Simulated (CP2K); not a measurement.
# Core excitations of N-methylacetamide, part 2 of 3

Wanted: line positions and strengths at the C K edge of N-methylacetamide.

CP2K 2026.2; core excitations of N-methylacetamide by linear-response TDDFT with core-valence separation.

So far. Step 2 (Geometry): The optimisation converged. Bond lengths (Å): C1–N2 1.455, N2–C3 1.372, C3–C4 1.519, C3–O5 1.236, C–H 1.096 to 1.101, N–H 1.013.

**4. GW2X correction, C K edge**

Level of this step: core excitations by linear-response TDDFT with core-valence separation, all-electron GAPW, PBEh(45%), GW2X correction of the core level (CP2K).

Changed: GW2X switched on. The orbitals of the earlier run with this functional and basis are copied in, so most of the SCF is skipped.

File run.inp:

```
&GLOBAL
  PROJECT mol
  RUN_TYPE ENERGY
  PRINT_LEVEL LOW
  PREFERRED_DIAG_LIBRARY SCALAPACK
&END GLOBAL
&FORCE_EVAL
  &DFT
    BASIS_SET_FILE_NAME EMSL_BASIS_SETS
    POTENTIAL_FILE_NAME POTENTIAL
    AUTO_BASIS RI_XAS MEDIUM
    CHARGE 0
    &MGRID
      CUTOFF 300
      REL_CUTOFF 50
      NGRIDS 5
    &END MGRID
    &QS
      METHOD GAPW
    &END QS
    &POISSON
      PERIODIC NONE
      PSOLVER WAVELET
    &END POISSON
    &SCF
      SCF_GUESS RESTART
      EPS_SCF 1.0E-07
      MAX_SCF 60
    &END SCF
    &XC
      &XC_FUNCTIONAL
        &HYB_GGA_XC_PBEH
          _BETA 0.45
        &END HYB_GGA_XC_PBEH
      &END XC_FUNCTIONAL
      &HF
        FRACTION 0.45
        &MEMORY
          MAX_MEMORY 3600
        &END MEMORY
      &END HF
    &END XC
    &XAS_TDP
      &DONOR_STATES
        DEFINE_EXCITED BY_INDEX
        ATOM_LIST 1 3 4
        STATE_TYPES 1s 1s 1s
        N_SEARCH 5
        LOCALIZE
      &END DONOR_STATES
      TAMM_DANCOFF T
      N_EXCITED 30
      GRID C 150 200
      &KERNEL
        RI_REGION 3
        &XC_FUNCTIONAL
          &HYB_GGA_XC_PBEH
            _BETA 0.45
          &END HYB_GGA_XC_PBEH
        &END XC_FUNCTIONAL
        &EXACT_EXCHANGE
          FRACTION 0.45
        &END EXACT_EXCHANGE
      &END KERNEL
      &GW2X
      &END GW2X
    &END XAS_TDP
    &LOCALIZE
    &END LOCALIZE
  &END DFT
  &SUBSYS
    &CELL
      ABC 14 14 14
      PERIODIC NONE
    &END CELL
    &TOPOLOGY
      &CENTER_COORDINATES
      &END CENTER_COORDINATES
    &END TOPOLOGY
    &COORD
      C     1.899389    0.053078    0.190531
      N     0.536249   -0.388949   -0.062597
      C    -0.523877    0.479541   -0.000900
      C    -1.896428   -0.142018   -0.196906
      O    -0.365353    1.687635    0.208398
      H     2.054539    1.028217   -0.286119
      H     2.101861    0.166738    1.266480
      H     2.600903   -0.675501   -0.231548
      H     0.354085   -1.378075   -0.184849
      H    -2.429274   -0.132887    0.763720
      H    -1.862438   -1.174357   -0.569115
      H    -2.469654    0.476578   -0.897095
    &END COORD
    &KIND C
      BASIS_SET aug-cc-pVDZ
      POTENTIAL ALL
    &END KIND
    &KIND N
      BASIS_SET aug-cc-pVDZ
      POTENTIAL ALL
    &END KIND
    &KIND O
      BASIS_SET aug-cc-pVDZ
      POTENTIAL ALL
    &END KIND
    &KIND H
      BASIS_SET aug-cc-pVDZ
      POTENTIAL ALL
    &END KIND
  &END SUBSYS
&END FORCE_EVAL
```

Run with:

```console
OMP_NUM_THREADS=2 cp2k.psmp -i run.inp -o run.out
```

Numbers of over 12 decimals in the logs are rounded to 6 here.

Output:

```text
 [... SCF ...]
 Total energy:                                              -248.291276
 [...]
  # Start of calculations for donor state of type 1s for atom   3 of kind C
    The following localized MO(s) have been associated with the donor state(s)
    based on the overlap with the components of a minimal STO basis:
                                             Spin   MO index     overlap(sum)
                                                1          3          0.99821
    The next best overlap for spin 1 is 0.00000 for MO with index    1
    Mulliken population analysis retricted to the associated MO(s) yields:
                                                  Spin  MO index     charge
                                                     1         3      0.999
    - GW2X correction for donor MO with spin  1 and MO index    3:
                             iteration                convergence (eV)
                                     1                       11.340039
                                     2                        1.278848
                                     3                        0.007896
      Final GW2X shift for this donor MO (eV):   6.465720
    Calculations done:
    First singlet XAS excitation energy (eV):                289.789572
    Ionization potentials for XPS (GW2X):                    295.272817
  # Start of calculations for donor state of type 1s for atom   4 of kind C
    The following localized MO(s) have been associated with the donor state(s)
    based on the overlap with the components of a minimal STO basis:
                                             Spin   MO index     overlap(sum)
                                                1          5          0.99146
    The next best overlap for spin 1 is 0.00000 for MO with index    1
    Mulliken population analysis retricted to the associated MO(s) yields:
                                                  Spin  MO index     charge
                                                     1         5      0.991
    - GW2X correction for donor MO with spin  1 and MO index    5:
                             iteration                convergence (eV)
                                     1                       11.335654
[...]
Final GW2X shift for this donor MO (eV):   6.453393
    Calculations done:
    First singlet XAS excitation energy (eV):                290.229078
    Ionization potentials for XPS (GW2X):                    292.541449
  # Computing the RI 3-center Exchange integrals for batch    2(/   2) of 1 atoms of kind: C
  # Start of calculations for donor state of type 1s for atom   1 of kind C
    The following localized MO(s) have been associated with the donor state(s)
    based on the overlap with the components of a minimal STO basis:
                                             Spin   MO index     overlap(sum)
                                                1          4          0.99483
    The next best overlap for spin 1 is 0.00000 for MO with index    1
    Mulliken population analysis retricted to the associated MO(s) yields:
                                                  Spin  MO index     charge
                                                     1         4      0.995
    - GW2X correction for donor MO with spin  1 and MO index    4:
                             iteration                convergence (eV)
[...]
2                        1.264850
                                     3                        0.007813
      Final GW2X shift for this donor MO (eV):   6.535592
    Calculations done:
    First singlet XAS excitation energy (eV):                290.942630
    Ionization potentials for XPS (GW2X):                    293.271059
  !===========================================================================!
  !     End of TDDFPT driven X-rays absorption spectroscopy calculations      !
  !===========================================================================!
 ENERGY| Total FORCE_EVAL ( QS ) energy [hartree]           -247.026742
```

Elapsed: 28 s, on 2 threads of Arm Neoverse V2, shared host; peak memory 2.1 GiB; 47 s of CPU time.

The closing ENERGY line (-247.027 Ha) differs from the SCF total energy (-248.291 Ha); it is printed after the GW2X step and isn't used here.

Against PBEh(45%) in aug-cc-pVDZ, the leading lines move by +6.53 eV (C1, to 290.94), +6.47 eV (C3, to 289.79) and +6.45 eV (C4, to 290.23).

```tsv
atom	GW2X shift (eV)	core ionisation energy (eV)	leading line (eV)	term value (eV)
C1	6.54	293.27	290.94	2.33
C3	6.47	295.27	289.79	5.48
C4	6.45	292.54	290.23	2.31
```

**5. Another functional, C K edge**

Changed: functional from PBEh(45%) to BHandHLYP.

File run.inp:

```
&GLOBAL
  PROJECT mol
  RUN_TYPE ENERGY
  PRINT_LEVEL LOW
  PREFERRED_DIAG_LIBRARY SCALAPACK
&END GLOBAL
&FORCE_EVAL
  &DFT
    BASIS_SET_FILE_NAME EMSL_BASIS_SETS
    POTENTIAL_FILE_NAME POTENTIAL
    AUTO_BASIS RI_XAS MEDIUM
    CHARGE 0
    &MGRID
      CUTOFF 300
      REL_CUTOFF 50
      NGRIDS 5
    &END MGRID
    &QS
      METHOD GAPW
    &END QS
    &POISSON
      PERIODIC NONE
      PSOLVER WAVELET
    &END POISSON
    &SCF
      SCF_GUESS ATOMIC
      EPS_SCF 1.0E-07
      MAX_SCF 60
    &END SCF
    &XC
      &XC_FUNCTIONAL
        &HYB_GGA_XC_BHANDHLYP
        &END HYB_GGA_XC_BHANDHLYP
      &END XC_FUNCTIONAL
      &HF
        FRACTION 0.5
        &MEMORY
          MAX_MEMORY 3600
        &END MEMORY
      &END HF
    &END XC
    &XAS_TDP
      &DONOR_STATES
        DEFINE_EXCITED BY_INDEX
        ATOM_LIST 1 3 4
        STATE_TYPES 1s 1s 1s
        N_SEARCH 5
        LOCALIZE
      &END DONOR_STATES
      TAMM_DANCOFF T
      N_EXCITED 30
      GRID C 150 200
      &KERNEL
        RI_REGION 3
        &XC_FUNCTIONAL
          &HYB_GGA_XC_BHANDHLYP
          &END HYB_GGA_XC_BHANDHLYP
        &END XC_FUNCTIONAL
        &EXACT_EXCHANGE
          FRACTION 0.5
        &END EXACT_EXCHANGE
      &END KERNEL
    &END XAS_TDP
    &LOCALIZE
    &END LOCALIZE
  &END DFT
  &SUBSYS
    &CELL
      ABC 14 14 14
      PERIODIC NONE
    &END CELL
    &TOPOLOGY
      &CENTER_COORDINATES
      &END CENTER_COORDINATES
    &END TOPOLOGY
    &COORD
      C     1.899389    0.053078    0.190531
      N     0.536249   -0.388949   -0.062597
      C    -0.523877    0.479541   -0.000900
      C    -1.896428   -0.142018   -0.196906
      O    -0.365353    1.687635    0.208398
      H     2.054539    1.028217   -0.286119
      H     2.101861    0.166738    1.266480
      H     2.600903   -0.675501   -0.231548
      H     0.354085   -1.378075   -0.184849
      H    -2.429274   -0.132887    0.763720
      H    -1.862438   -1.174357   -0.569115
      H    -2.469654    0.476578   -0.897095
    &END COORD
    &KIND C
      BASIS_SET aug-cc-pVDZ
      POTENTIAL ALL
    &END KIND
    &KIND N
      BASIS_SET aug-cc-pVDZ
      POTENTIAL ALL
    &END KIND
    &KIND O
      BASIS_SET aug-cc-pVDZ
      POTENTIAL ALL
    &END KIND
    &KIND H
      BASIS_SET aug-cc-pVDZ
      POTENTIAL ALL
    &END KIND
  &END SUBSYS
&END FORCE_EVAL
```

Output:

```text
 [... SCF ...]
 Total energy:                                              -248.407667
 [...]
  # Start of calculations for donor state of type 1s for atom   3 of kind C
    The following localized MO(s) have been associated with the donor state(s)
    based on the overlap with the components of a minimal STO basis:
                                             Spin   MO index     overlap(sum)
                                                1          3          0.99806
[...]
Mulliken population analysis retricted to the associated MO(s) yields:
                                                  Spin  MO index     charge
                                                     1         4      0.995
    Calculations done:
    First singlet XAS excitation energy (eV):                286.261025
  !===========================================================================!
  !     End of TDDFPT driven X-rays absorption spectroscopy calculations      !
  !===========================================================================!
 ENERGY| Total FORCE_EVAL ( QS ) energy [hartree]           -248.407667
```

Run time: 78 s. Hardware: 2 threads; peak memory 2 GiB; 2.2 min of CPU time.

Against PBEh(45%) in aug-cc-pVDZ, the leading lines move by +1.85 eV (C1, to 286.26), +1.99 eV (C3, to 285.31) and +2.06 eV (C4, to 285.84); the strength of C1's goes from 0.0106 to 0.0111. The next line of C1 over the strength cut lies 1.20 eV higher, against 0.73.

**6. GW2X on another functional, C K edge**

Changed: functional from PBEh(45%) to BHandHLYP and GW2X switched on. The orbitals of the earlier run with this functional and basis are copied in, so most of the SCF is skipped.

File run.inp:

```
&GLOBAL
  PROJECT mol
  RUN_TYPE ENERGY
  PRINT_LEVEL LOW
  PREFERRED_DIAG_LIBRARY SCALAPACK
&END GLOBAL
&FORCE_EVAL
  &DFT
    BASIS_SET_FILE_NAME EMSL_BASIS_SETS
    POTENTIAL_FILE_NAME POTENTIAL
    AUTO_BASIS RI_XAS MEDIUM
    CHARGE 0
    &MGRID
      CUTOFF 300
      REL_CUTOFF 50
      NGRIDS 5
    &END MGRID
    &QS
      METHOD GAPW
    &END QS
    &POISSON
      PERIODIC NONE
      PSOLVER WAVELET
    &END POISSON
    &SCF
      SCF_GUESS RESTART
      EPS_SCF 1.0E-07
      MAX_SCF 60
    &END SCF
    &XC
      &XC_FUNCTIONAL
        &HYB_GGA_XC_BHANDHLYP
        &END HYB_GGA_XC_BHANDHLYP
      &END XC_FUNCTIONAL
      &HF
        FRACTION 0.5
        &MEMORY
          MAX_MEMORY 3600
        &END MEMORY
      &END HF
    &END XC
    &XAS_TDP
      &DONOR_STATES
        DEFINE_EXCITED BY_INDEX
        ATOM_LIST 1 3 4
        STATE_TYPES 1s 1s 1s
        N_SEARCH 5
        LOCALIZE
      &END DONOR_STATES
      TAMM_DANCOFF T
      N_EXCITED 30
      GRID C 150 200
      &KERNEL
        RI_REGION 3
        &XC_FUNCTIONAL
          &HYB_GGA_XC_BHANDHLYP
          &END HYB_GGA_XC_BHANDHLYP
        &END XC_FUNCTIONAL
        &EXACT_EXCHANGE
          FRACTION 0.5
        &END EXACT_EXCHANGE
      &END KERNEL
      &GW2X
      &END GW2X
    &END XAS_TDP
    &LOCALIZE
    &END LOCALIZE
  &END DFT
  &SUBSYS
    &CELL
      ABC 14 14 14
      PERIODIC NONE
    &END CELL
    &TOPOLOGY
      &CENTER_COORDINATES
      &END CENTER_COORDINATES
    &END TOPOLOGY
    &COORD
      C     1.899389    0.053078    0.190531
      N     0.536249   -0.388949   -0.062597
      C    -0.523877    0.479541   -0.000900
      C    -1.896428   -0.142018   -0.196906
      O    -0.365353    1.687635    0.208398
      H     2.054539    1.028217   -0.286119
      H     2.101861    0.166738    1.266480
      H     2.600903   -0.675501   -0.231548
      H     0.354085   -1.378075   -0.184849
      H    -2.429274   -0.132887    0.763720
      H    -1.862438   -1.174357   -0.569115
      H    -2.469654    0.476578   -0.897095
    &END COORD
    &KIND C
      BASIS_SET aug-cc-pVDZ
      POTENTIAL ALL
    &END KIND
    &KIND N
      BASIS_SET aug-cc-pVDZ
      POTENTIAL ALL
    &END KIND
    &KIND O
      BASIS_SET aug-cc-pVDZ
      POTENTIAL ALL
    &END KIND
    &KIND H
      BASIS_SET aug-cc-pVDZ
      POTENTIAL ALL
    &END KIND
  &END SUBSYS
&END FORCE_EVAL
```

Output:

```text
 [... SCF ...]
 Total energy:                                              -248.407667
 [...]
  # Start of calculations for donor state of type 1s for atom   3 of kind C
    The following localized MO(s) have been associated with the donor state(s)
    based on the overlap with the components of a minimal STO basis:
                                             Spin   MO index     overlap(sum)
                                                1          3          0.99806
[...]
3                        0.007992
      Final GW2X shift for this donor MO (eV):   4.081052
    Calculations done:
    First singlet XAS excitation energy (eV):                290.342070
    Ionization potentials for XPS (GW2X):                    293.313344
  !===========================================================================!
  !     End of TDDFPT driven X-rays absorption spectroscopy calculations      !
  !===========================================================================!
 ENERGY| Total FORCE_EVAL ( QS ) energy [hartree]           -247.027056
```

It took 27 s on 2 threads; peak memory 2.1 GiB; 47 s of CPU time.

The closing ENERGY line (-247.027 Ha) differs from the SCF total energy (-248.408 Ha); it is printed after the GW2X step and isn't used here.

Against PBEh(45%) in aug-cc-pVDZ, the leading lines move by +5.93 eV (C1, to 290.34), +6.04 eV (C3, to 289.36) and +6.06 eV (C4, to 289.84). The next line of C1 over the strength cut lies 1.20 eV higher, against 0.73.

```tsv
atom	GW2X shift (eV)	core ionisation energy (eV)	leading line (eV)	term value (eV)
C1	4.08	293.31	290.34	2.97
C3	4.05	295.42	289.36	6.06
C4	4.00	292.59	289.84	2.75
```

**7. Another basis, C K edge**

Changed: basis from aug-cc-pVDZ to 6-31G*.

File run.inp:

```
&GLOBAL
  PROJECT mol
  RUN_TYPE ENERGY
  PRINT_LEVEL LOW
  PREFERRED_DIAG_LIBRARY SCALAPACK
&END GLOBAL
&FORCE_EVAL
  &DFT
    BASIS_SET_FILE_NAME EMSL_BASIS_SETS
    POTENTIAL_FILE_NAME POTENTIAL
    AUTO_BASIS RI_XAS MEDIUM
    CHARGE 0
    &MGRID
      CUTOFF 300
      REL_CUTOFF 50
      NGRIDS 5
    &END MGRID
    &QS
      METHOD GAPW
    &END QS
    &POISSON
      PERIODIC NONE
      PSOLVER WAVELET
    &END POISSON
    &SCF
      SCF_GUESS ATOMIC
      EPS_SCF 1.0E-07
      MAX_SCF 60
    &END SCF
    &XC
      &XC_FUNCTIONAL
        &HYB_GGA_XC_PBEH
          _BETA 0.45
        &END HYB_GGA_XC_PBEH
      &END XC_FUNCTIONAL
      &HF
        FRACTION 0.45
        &MEMORY
          MAX_MEMORY 3600
        &END MEMORY
      &END HF
    &END XC
    &XAS_TDP
      &DONOR_STATES
        DEFINE_EXCITED BY_INDEX
        ATOM_LIST 1 3 4
        STATE_TYPES 1s 1s 1s
        N_SEARCH 5
        LOCALIZE
      &END DONOR_STATES
      TAMM_DANCOFF T
      N_EXCITED 30
      GRID C 150 200
      &KERNEL
        RI_REGION 3
        &XC_FUNCTIONAL
          &HYB_GGA_XC_PBEH
            _BETA 0.45
          &END HYB_GGA_XC_PBEH
        &END XC_FUNCTIONAL
        &EXACT_EXCHANGE
          FRACTION 0.45
        &END EXACT_EXCHANGE
      &END KERNEL
    &END XAS_TDP
    &LOCALIZE
    &END LOCALIZE
  &END DFT
  &SUBSYS
    &CELL
      ABC 14 14 14
      PERIODIC NONE
    &END CELL
    &TOPOLOGY
      &CENTER_COORDINATES
      &END CENTER_COORDINATES
    &END TOPOLOGY
    &COORD
      C     1.899389    0.053078    0.190531
      N     0.536249   -0.388949   -0.062597
      C    -0.523877    0.479541   -0.000900
      C    -1.896428   -0.142018   -0.196906
      O    -0.365353    1.687635    0.208398
      H     2.054539    1.028217   -0.286119
      H     2.101861    0.166738    1.266480
      H     2.600903   -0.675501   -0.231548
      H     0.354085   -1.378075   -0.184849
      H    -2.429274   -0.132887    0.763720
      H    -1.862438   -1.174357   -0.569115
      H    -2.469654    0.476578   -0.897095
    &END COORD
    &KIND C
      BASIS_SET 6-31G*
      POTENTIAL ALL
    &END KIND
    &KIND N
      BASIS_SET 6-31G*
      POTENTIAL ALL
    &END KIND
    &KIND O
      BASIS_SET 6-31G*
      POTENTIAL ALL
    &END KIND
    &KIND H
      BASIS_SET 6-31G*
      POTENTIAL ALL
    &END KIND
  &END SUBSYS
&END FORCE_EVAL
```

Output:

```text
 [... SCF ...]
 Total energy:                                              -248.248868
 [...]
  # Start of calculations for donor state of type 1s for atom   3 of kind C
    The following localized MO(s) have been associated with the donor state(s)
    based on the overlap with the components of a minimal STO basis:
                                             Spin   MO index     overlap(sum)
                                                1          3          1.00001
[...]
Mulliken population analysis retricted to the associated MO(s) yields:
                                                  Spin  MO index     charge
                                                     1         4      0.999
    Calculations done:
    First singlet XAS excitation energy (eV):                285.528639
  !===========================================================================!
  !     End of TDDFPT driven X-rays absorption spectroscopy calculations      !
  !===========================================================================!
 ENERGY| Total FORCE_EVAL ( QS ) energy [hartree]           -248.248868
```

Wall time 42 s (2 threads); peak memory 1.5 GiB.

Against PBEh(45%) in aug-cc-pVDZ, the leading lines move by +1.12 eV (C1, to 285.53) and +0.12 eV (C3, to 283.44); the strength of C1's goes from 0.0106 to 0.0317, so the two may not be the same state. For C4 the rule picks another line of the list in the two runs, so no shift is given. The next line of C1 over the strength cut lies 0.09 eV higher, against 0.73.

```tsv
atom	energy (eV)	states	strength, one atom
C1 (bonded to N and 3 H)	285.53	1	0.0317
	285.62	1	0.0092
	286.39	1	0.0439
	286.92	1	0.0064
C3 (bonded to C, N and O)	283.44	1	0.0741
	288.65	1	0.0048
	289.84	1	0.0110
	290.43	1	0.0253
C4 (bonded to C and 3 H)	284.01	1	0.0041
	285.03	1	0.0276
	285.67	1	0.0303
	286.44	1	0.0436
```

(Continued in part 3 of 3.)

[Banner, clock and machine lines of the logs are left out without a mark of their own.]

[Logs are printed without paths, hosts, clocks, repeated set-up lines and the standing remarks that a program may print on its own settings, such as how far it seeks lower states.]

[Hosts, paths, dates, database ids (printed as entryN), source tags and the programs' standing remarks are cut or masked in the printed files.]
